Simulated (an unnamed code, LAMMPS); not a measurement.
# Charge trapping in a frame of liquid mixture of diethyl carbonate and H2O from 300 K (126 atoms), part 2 of 4

Aim: add and remove one electron in a frame of liquid mixture of diethyl carbonate and H2O from 300 K (126 atoms), with atoms held and relaxed, and read trapping energy and localisation.

unnamed code; Kohn-Sham DFT, PBEsol, PAW (set soft_2), plane waves.

The cell: 30 C, 24 O and 72 H. The network of contacts between molecules at the start is that of the classical potential that made the cell. Only the Γ point is sampled, in a cell whose shortest periodic width is 11 Å. The liquid is relaxed first.

So far. Step 2 (Single point at the start): The r.m.s. force at the start is 0.85 eV/Å. Step 3 (Relaxation): The relaxation converged after 30 steps, 6.03 eV below its start, with a largest force component of 0.052 eV/Å.

## Step 4: Single point at the relaxed geometry

One more single point at the end of the walk gives the fuller output and checks the residual forces.

input.yaml

```yaml
crystal:
  lattice:
    - [11.1521, 0.0, 0.0]
    - [0.0, 11.1521, 0.0]
    - [0.0, 0.0, 11.1521]
  atoms:
    - { symbol: C, position: [0.67313, 0.10762, 0.64638] }
    - { symbol: C, position: [0.71202, 0.12385, 0.77438] }
    - { symbol: O, position: [0.73594, 0.00589, 0.82333] }
    - { symbol: C, position: [0.75748, 0.00349, 0.9407] }
    - { symbol: O, position: [0.75332, 0.0897, 0.00792] }
    - { symbol: O, position: [0.78377, 0.89139, 0.97223] }
    [... 114 atom lines left out ...]
    - { symbol: O, position: [0.04161, 0.76109, 0.40088] }
    - { symbol: H, position: [0.00547, 0.68436, 0.37856] }
    - { symbol: H, position: [0.9878, 0.7984, 0.46299] }
    - { symbol: O, position: [0.24067, 0.75261, 0.53659] }
    - { symbol: H, position: [0.30115, 0.80768, 0.50284] }
    - { symbol: H, position: [0.17198, 0.75067, 0.4783] }
kpoints:
  mp_grid: { grid: [1, 1, 1] }
hamiltonian:
  xc: pbesol
scf:
  occupations: { method: fixed }
output:
  forces: true
  stress: true
  populations: true
  dos:
    method: { smearing: { sigma: 0.1 } }
    de: 0.1
    projected: { site_lists: { C: [C], H: [H], O: [O] } }
  eigenvalues: true
  write_density: true
  write_potential: true
  volumetric_format: npy
```

On the command line:

```bash
dft run input.yaml --threads 4 --pin off --max-ram 8192MiB --backend cpu --events-out ev --progress --plain --runs-dir out
```

Numbers of over 12 decimals in the logs are rounded to 6 here.

What it wrote:

```text
[...]
Crystal: 126 atoms, lattice volume = 1386.979 Å³
Basis set: ecut = 420 eV, 27201 PW (Γ), exchange–correlation on 150×150×150 points (8 copies of the dense FFT grid, shifted against one another)
Bands: 294, of which v1, the nominal top of the filled ones, is band 168 counted from 1 (167 counted from 0)
Symmetry: 1 space group operations
[...]
k-points: 1
[...]
SCF iter   1: F=—  HF=-21993.474320 eV  |F-HF|=—  |Δ(HF+E_count)|=         —  Δρ=6.82e-3  dr2=5.13e-1  ethr=1.77e-3  ⟨swp⟩=5.0  Hψ=1023  notcnv=0  defer=123
[...]
SCF iter  10: F=-21993.407307 eV  HF=-21993.407307 eV  |F-HF|=3.17e-9  |Δ(HF+E_count)|=   1.06e-7  Δρ=1.61e-6  dr2=3.39e-8  ethr=2.98e-11  ⟨swp⟩=21.0  Hψ=2936  notcnv=0
SCF 1 converged in 10 iterations: F = -21993.407307 eV  dr2 = 3.39e-8
[...]
WARN: The input density's exchange-correlation potential varies sharply where the density is thin. Do not read a vacuum level from v_tot or v_xc, or from such a field of the output density. On a cell that repeats whose density bears no net charge and no dipole along the vacuum's axis use v_es (v_loc + v_h of the components); [...]
SCF converged after 10 iterations
Free energy (F): -21993.407307 eV
[...]
Internal energy: -21993.407307 eV  (E = F + TS)
E sigma→0 (E₀):  -21993.407307 eV
Fermi energy:    -1.800616 eV
[...]
--- Forces (eV/Å), atoms counted from 1 ---
  atom   1  C     -0.00127685     0.00395171     0.00060931
  atom   2  C      0.00188790    -0.01880053     0.01054662
  atom   3  O      0.00053081     0.01074471    -0.02175560
  atom   4  C     -0.01160494     0.00905749     0.02263582
  atom   5  O      0.00885596    -0.03001087    -0.00958412
  atom   6  O     -0.00198739     0.03030826     0.00238681
  atom   7  C      0.04748384     0.01469199    -0.00145203
  atom   8  C     -0.04843160    -0.02111133    -0.00168116
  atom   9  H     -0.00231307    -0.00161920    -0.00003062
  atom  10  H      0.00115330     0.00082455    -0.00185989
  atom  11  H      0.00076960    -0.00170776    -0.00018476
  atom  12  H      0.00141432     0.00233573     0.00038730
  atom  13  H     -0.00014795     0.00142023     0.00050680
  atom  14  H     -0.00429620    -0.01702067     0.00254497
[...]
atom 125  H     -0.00048150    -0.00122994     0.00125469
  atom 126  H      0.00640358     0.00041360    -0.00009653
  max |Σ_I F_I| component: 1.51e-4 eV/Å
--- Stress (GPa, compression-positive) ---
       -0.085272       0.060151      -0.011303
        0.060151       0.021195      -0.006949
       -0.011303      -0.006949      -0.048593
  P = ⅓ Tr σ = -0.0376 GPa (-0.376 kbar)
--- Band table (eV) ---
[...]
--- Löwdin populations: 126 sites ---
  site symbol       q [e]
     0      C      4.4644
     1      C      4.0624
     2      O      6.2625
[...]
125      H      0.6249
  spilling = 0.012821 (of n_electrons = 336.000000)
```

Run time: 15 s. Hardware: 4 threads of Arm Neoverse V2, shared host; peak memory 1.5 GiB.

The program notes that the exchange-correlation potential is rough where the density is thin.

Read from the output:

| Item | Value |
| --- | --- |
| free energy | -21993.4073 eV |
| free energy per atom | -174.5509 eV/atom |
| SCF cycles | 10 |
| pressure | -0.03756 GPa |
| r.m.s. force component | 0.00765 eV/Å |
| longest force | 0.05286 eV/Å |
| Fermi energy | -1.801 eV |
| gap (highest filled to lowest empty level) | 5.205 eV |
| spilling of the projection | 0.01282 |

Löwdin charges by element and coordination (they lack the spilled electrons, 0.034 e an atom on average):

```csv
element,coordination,atoms,mean charge (e),spread,least,most
C,all,30,-0.0745,0.430,-0.490,0.713
C,3,6,0.702,0.0071,0.69,0.713
C,4,24,-0.269,0.207,-0.490,-0.0525
H,all,72,0.231,0.0696,0.180,0.408
O,all,24,-0.421,0.184,-0.750,-0.252
O,1,6,-0.442,0.0048,-0.448,-0.436
O,2,18,-0.413,0.212,-0.750,-0.252
```

States in the cell by windows of 1 eV, zero at the Fermi level; the larger projections on atomic orbitals stand beside the total:

```csv
from (eV),to (eV),total,O p,C p,H s
-10,-9,8.0,1.5,1.6,2.1
-9,-8,5.9,1.0,1.3,1.6
-8,-7,23.8,7.8,7.6,4.0
-7,-6,24.0,12.4,6.4,3.3
-6,-5,23.2,9.1,8.2,4.0
-5,-4,27.0,8.1,13.4,4.0
-4,-3,37.1,9.1,18.3,8.0
-3,-2,42.8,13.2,16.7,11.2
-2,-1,32.9,20.6,6.2,5.2
-1,0,26.7,23.3,1.8,1.2
0,1,0.6,0.6,0.0,0.0
1,5,0.0,0.0,0.0,0.0
```

With fixed occupations the program's Fermi level is the highest filled level; weight inside the gap is the broadening of levels at its edges.

Between -23 and -10 eV lie 84 more states.

The levels nearest the highest filled one (over half full), pooled over k-points and spins:

```csv
level less the highest filled one (eV),occupation
-0.570,2
-0.516,2
-0.485,2
-0.434,2
-0.242,2
0,2
5.21,0
5.44,0
5.57,0
5.69,0
5.73,0
5.76,0
```

Valence density in the ac plane at fractional y = 0.379, with atoms of C and O and H within 0.2 Å of it. It is the smooth field of the valence electrons, not physical close to the nuclei.

Ten steps, logarithmic in the rise over the least value, from '_' (0.0 e/Å³) to '@' (6.0 e/Å³), each cell a mean:
```
======++++==--..________..----::......--====--..__________..::
....::::::::..________..::--==--::..::==****==::______________
______________________::==####**==::::--====--..______________
....::::..__________..--**@@@@%%**--::::::::..________________
::--++==::..________..--++%%@@%%**==--::....____________....::
==++**++--..______....::--++******++--::..____________..::----
==++++==::..__..--====------==++++==::..______________..::--==
==++++--..____::==******++++++**++--..__________________..::--
**%%##++::..__..==**####********==::..__________________..::==
%%@@@@**--..__..::==**####++====--..____________________..::++
**####++::..__..--==******==::....__________........____..::==
--==--::..__..--++******++--::__________..::::------..____..::
........__..::++##******++==::..________..::==++**++--..____..
......______::==++++++++++++--..________..::--++##**--..______
______________..::::::------::____________..::--==--::..______
..____________________......__________________................
::::::......____________________________________....--======--
------------::::..______________________________..--**%%%%##++
----++********++--..______....__________........::==%%@@@@%%++
::--++########**==..__..--====--::........::::::::--**%%%%**==
::--++####**++==::....--**##%%**==::....::::::......--====--::
--==**####++--::____..==##@@@@##==::..........________........
++**######++--..____..--++####**--....____________________..--
**########**==..______..--++++==::............____________..==
```
Columns run along a (11.2 Å), rows up along c (11.2 Å). Atoms in or near the plane, at fractional coordinates: C at (0.11, 0.04), C at (0.13, 0.17), O at (0.90, 0.22), H at (0.01, 0.02), H at (0.23, 0.19), H at (0.79, 0.44), H at (0.09, 0.78), C at (0.37, 0.61), O at (0.45, 0.84), H at (0.26, 0.46), H at (0.68, 0.93).

Electrostatic potential energy in the ac plane at fractional y = 0.379, with atoms of C and O and H within 0.2 Å of it. With pseudopotentials it is smooth inside the atoms' cores, unlike the true potential.

Values in eV, 13 rows by 16 columns, each cell a mean:
```
  0  -1  -1   3   4   5   3   0   4   3 -11  -9   4   4   4   3
  4   3   4   4   5   5  -6 -25  -3   2  -2  -1   4   4   4   4
  1 -15   1   4   4   5  -6 -33 -23  -1   3   4   4   4   3   3
 -5  -5   2   3  -3  -3   0  -7 -14   0   4   4   4   4   2   0
-18 -12   4   3  -7 -28 -29  -9  -1   4   4   4   4   4   4   1
-26 -19   4   4   1 -20 -22  -1   4   4   4   4   4   4   4   0
  3   4   5  -1 -17 -23  -6   2   4   4   3   2  -4   1   4   3
  5   5   5   0  -8  -1  -8  -1   4   4   4   2 -15  -3   4   4
  3   4   4   4   4   4   4   4   4   4   4   4   4   4   3   2
  0  -1  -2   1   3   5   5   5   5   5   5   4   4  -4 -28 -11
  0 -25 -39 -24  -4   5   4   2   3   4   5   3   2  -6 -28  -6
  1 -17 -21   0   4   5 -13 -32  -1   3   5   5   4   4   4   4
-25 -36 -28   1   5   5  -4 -17   2   4   4   4   4   4   4  -1
```
Columns run along a (11.2 Å; values clipped at the 3rd and 97th percentile), rows up along c (11.2 Å). Atoms in or near the plane, at fractional coordinates: C at (0.11, 0.04), C at (0.13, 0.17), O at (0.90, 0.22), H at (0.01, 0.02), H at (0.23, 0.19), H at (0.79, 0.44), H at (0.09, 0.78), C at (0.37, 0.61), O at (0.45, 0.84), H at (0.26, 0.46), H at (0.68, 0.93).

Between filled and empty levels lie 5.21 eV (at Γ alone); a semilocal functional tends to put such gaps too low. In a disordered cell it changes from sample to sample and from frame to frame. Mean Löwdin charges: C -0.07, H +0.23, O -0.42 e (they miss 1.3 % of the electrons, so they add up to more than the cell's charge). The largest share in the top eV of filled states is O p (88 % of the projected weight), and in the lowest eV of empty states C p (39 % of the projected weight).

## Step 5: An extra electron, atoms held

The electron count changes by one with the atoms held: a vertical process, on a uniform background, with spin and a narrow Fermi–Dirac smearing. Its energy against the neutral cell hangs on the program's zero of potential.

input.yaml

```yaml
crystal:
  lattice:
    - [11.1521, 0.0, 0.0]
    - [0.0, 11.1521, 0.0]
    - [0.0, 0.0, 11.1521]
  atoms:
    [... the 126 atom lines of step 4 ...]
total_charge: -1
kpoints:
  mp_grid: { grid: [1, 1, 1] }
hamiltonian:
  xc: pbesol
scf:
  occupations: { method: fermi_dirac, width: 0.01 }
  lower_state_search: "off"
output:
  forces: true
  stress: true
  populations: true
  dos:
    method: { smearing: { sigma: 0.08 } }
    de: 0.1
    projected: { site_lists: { C: [C], H: [H], O: [O] } }
  eigenvalues: true
  write_density: true
  write_potential: true
  volumetric_format: npy
magnetization:
  spin_polarized: true
  initial_magnetization: 1
```

What it wrote:

```text
[...]
Crystal: 126 atoms, lattice volume = 1386.979 Å³
Basis set: ecut = 420 eV, 27201 PW (Γ), exchange–correlation on 150×150×150 points (8 copies of the dense FFT grid, shifted against one another)
Bands: 295, of which v1, the nominal top of the filled ones, is band 169 counted from 1 (168 counted from 0)
Symmetry: 1 space group operations
[...]
k-points: 1
[... 9 lines on functional and potentials left out ...]
Starting moments: Σ|m| = 1 μB on 126 of 126 sites
[...]
SCF iter   1: F=—  HF=-22062.436780 eV  |F-HF|=—  |Δ(HF+E_count)|=         —  Δρ=5.59e-2 (↑5.57e-2 ↓5.59e-2)  dr2=2.11e2  dr2_m=9.10e-3  M=1.000 μB ∫|m|=1.010 μB  β_m=1.00  ethr=3.10e-3  ⟨swp⟩=6.0  Hψ=2702  notcnv=0  defer=38
[...]
spin=Collinear: Resta preconditioning applied to the charge; magnetization (m = ρ↑ − ρ↓) channel mixes plain (no charge-response kernel on spin).
SCF iter   2: F=—  HF=-22013.706291 eV  |F-HF|=—  |Δ(HF+E_count)|=         —  Δρ=3.33e-2 (↑3.33e-2 ↓3.33e-2)  dr2=6.62e1  dr2_m=7.87e-4  M=0.994 μB ∫|m|=1.026 μB  β_m=0.30  ethr=3.10e-3  ⟨swp⟩=3.0  Hψ=1019  notcnv=0  defer=240
[...]
SCF iter   8: F=—  HF=-21990.070261 eV  |F-HF|=—  |Δ(HF+E_count)|=   8.27e-3  Δρ=2.00e-4 (↑1.89e-4 ↓2.00e-4)  dr2=1.13e-3  dr2_m=1.89e-4  M=0.939 μB ∫|m|=0.978 μB  β_m=0.30  ethr=1.67e-6  ⟨swp⟩=3.0  Hψ=671  notcnv=0  defer=240
[...]
spin-set hold released at iteration 8 (site moments contracting): the magnetisation degrees of freedom join the quasi-Newton model from the next iteration; the mixer history was flushed
SCF iter   9: F=—  HF=-21990.071263 eV  |F-HF|=—  |Δ(HF+E_count)|=   1.00e-3  Δρ=1.40e-4 (↑1.39e-4 ↓1.40e-4)  dr2=6.95e-4  dr2_m=1.07e-4  M=0.935 μB ∫|m|=0.974 μB  β_m=0.65  ethr=3.36e-7  ⟨swp⟩=3.0  Hψ=372  notcnv=0  defer=240
SCF iter  10: F=—  HF=-21990.073270 eV  |F-HF|=—  |Δ(HF+E_count)|=   2.01e-3  Δρ=3.53e-5 (↑3.53e-5 ↓3.25e-5)  dr2=1.33e-4  dr2_m=5.26e-6  M=0.902 μB ∫|m|=0.943 μB  β_m=0.82  ethr=2.06e-7  ⟨swp⟩=4.0  Hψ=674  notcnv=0  defer=240
[...]
SCF iter  16: F=-21990.072108 eV  HF=-21990.072108 eV  |F-HF|=2.56e-8  |Δ(HF+E_count)|=   1.80e-7  Δρ=8.18e-7 (↑8.18e-7 ↓7.08e-7)  dr2=3.26e-8  dr2_m=1.47e-9  M=0.908 μB ∫|m|=0.948 μB  β_m=0.80  ethr=2.97e-11  ⟨swp⟩=23.5  Hψ=5959  notcnv=0
SCF iter  17: F=-21990.072108 eV  HF=-21990.072108 eV  |F-HF|=1.49e-9  |Δ(HF+E_count)|=   4.94e-8  Δρ=4.69e-7 (↑4.69e-7 ↓4.30e-7)  dr2=1.03e-8  dr2_m=1.40e-10  M=0.909 μB ∫|m|=0.949 μB  ethr=9.67e-12  ⟨swp⟩=6.5  Hψ=3065  notcnv=0
SCF 1 converged in 17 iterations: F = -21990.072108 eV  dr2 = 1.03e-8
[...]
SCF converged after 17 iterations
Magnetization: 0.9086 μB (168.9543 up, 168.0457 down)
Absolute magnetization: 0.9495 μB (∫|ρ↑−ρ↓|, with the PAW one-centre terms)
[...]
Per-site moments (μB) at R_I (Å): [(0.00192712, 0.453929), (0.00163039, 0.454501), (0.00124489, 0.549059), (0.00124788, 0.503259), (0.00137675, 0.503259), [...]
Free energy (F): -21990.072108 eV
[...]
Internal energy: -21990.068394 eV  (E = F + TS)
E sigma→0 (E₀):  -21990.070251 eV
Entropy (-TS):   -0.003714 eV (-0.029 meV/atom)
Fermi energy:    3.279660 eV
[...]
Σ components = -21990.072108   (vs F -21990.072108, Δ=0.00e0)
--- Forces (eV/Å), atoms counted from 1 ---
  atom   1  C      0.02612529    -0.03048030     0.02839739
  atom   2  C      0.02143052    -0.05089480    -0.02280145
  atom   3  O      0.03652119    -0.00102527     0.00752088
  atom   4  C     -0.13327229    -0.06668183    -0.03032602
[...]
atom 126  H     -0.02590398    -0.00360291    -0.02527751
  max |Σ_I F_I| component: 5.40e-5 eV/Å
--- Stress (GPa, compression-positive) ---
       -0.037349       0.056154      -0.024050
        0.056153       0.044112      -0.000135
       -0.024050      -0.000135      -0.028058
  P = ⅓ Tr σ = -0.0071 GPa (-0.071 kbar)
--- Band table (eV) ---
[...]
--- Löwdin populations: 126 sites ---
  site symbol       q [e]    m [muB]
     0      C      4.4746     0.0107
     1      C      4.0689     0.0071
     2      O      6.2626     0.0012
[...]
125      H      0.6298     0.0038
  spilling = 0.013389 (of n_electrons = 337.000000)
```

Wall time 41 s (4 threads); peak memory 2.4 GiB; 2.7 min of CPU time.

An extra electron, atoms held: the energy stands 3.34 eV above that of the reference, with a moment of 0.91 μB.

The levels nearest the highest filled one (over half full), pooled over k-points and spins:

```csv
level less the highest filled one (eV),occupation
-5.31,1
-5.11,1
-5.10,1
0,0.954
0.0608,0.046
0.336,0
0.350,0
0.532,0
```

Spin density in the ac plane at fractional y = 0.379, with atoms of C and O and H within 0.2 Å of it.

Values in units of 1e-3 e/Å³, 13 rows by 16 columns, each cell a mean:
```
 0.1  1.7  0.9  0.5  0.9  0.8  0.6  0.3  0.1  0.0 -0.2  0.3  0.9  0.9  0.9  0.6
 0.0  0.1  0.6  1.2  1.3  0.8  0.5  3.0  0.1  0.1  0.2  0.9  1.2  1.1  0.8  0.3
 0.6  0.0  1.4  1.9  1.6  0.7  0.6  3.3  0.5  1.1  1.0  1.3  1.3  1.3  0.8  0.1
 2.4  0.2  1.1  1.7  1.1  0.3  0.3  0.0  1.2  1.6  1.2  1.2  1.3  1.3  0.7  0.3
 0.0 -0.1  0.6  0.7  0.2  6.9  3.0 -0.1  0.3  1.0  1.0  0.8  0.7  0.8  0.7  0.2
 0.5  0.6  0.1  0.2  0.2  1.8  0.2  0.7  1.0  1.1  0.8  0.3  0.1  0.2  0.5  0.4
 0.0  0.0  0.1  0.4  0.0  0.0  0.0  0.7  1.2  1.3  0.8  0.2  0.9  0.1  0.2  0.3
 0.1  0.1  0.2  0.4  0.1  0.2  0.0  0.7  1.1  1.1  0.8  0.2 -0.2  0.0  0.4  0.3
 0.3  0.2  0.1  0.2  0.1  0.1  0.2  0.5  0.7  0.8  0.8  0.7  0.6  0.5  0.4  0.4
 0.2  0.1  0.5  0.1  0.1  0.2  0.3  0.4  0.6  0.7  0.7  0.8  0.6  0.4  1.3  0.1
 0.1  0.2  2.5  0.4  0.1  0.2  0.1  0.1  0.5  0.6  0.5  0.6  0.6  1.0  4.6  0.1
 0.2  0.1  0.0  0.0  0.3  0.2  0.1  1.3  0.1  0.4  0.3  0.4  0.7  0.5  0.4  0.5
 0.0  3.9  1.8  0.1  0.5  0.5  0.3  0.4  0.1  0.1  0.1  0.3  0.7  0.9  1.0  0.9
```
Columns run along a (11.2 Å), rows up along c (11.2 Å). Atoms in or near the plane, at fractional coordinates: C at (0.11, 0.04), C at (0.13, 0.17), O at (0.90, 0.22), H at (0.01, 0.02), H at (0.23, 0.19), H at (0.79, 0.44), H at (0.09, 0.78), C at (0.37, 0.61), O at (0.45, 0.84), H at (0.26, 0.46), H at (0.68, 0.93).

(Continued in part 3 of 4.)

[Logs are printed without paths, hosts, clocks, repeated set-up lines and the standing remarks that a program may print on its own settings, such as how far it seeks lower states.]

[Hosts, paths, dates, database ids (printed as entryN), source tags and the programs' standing remarks are cut or masked in the printed files.]
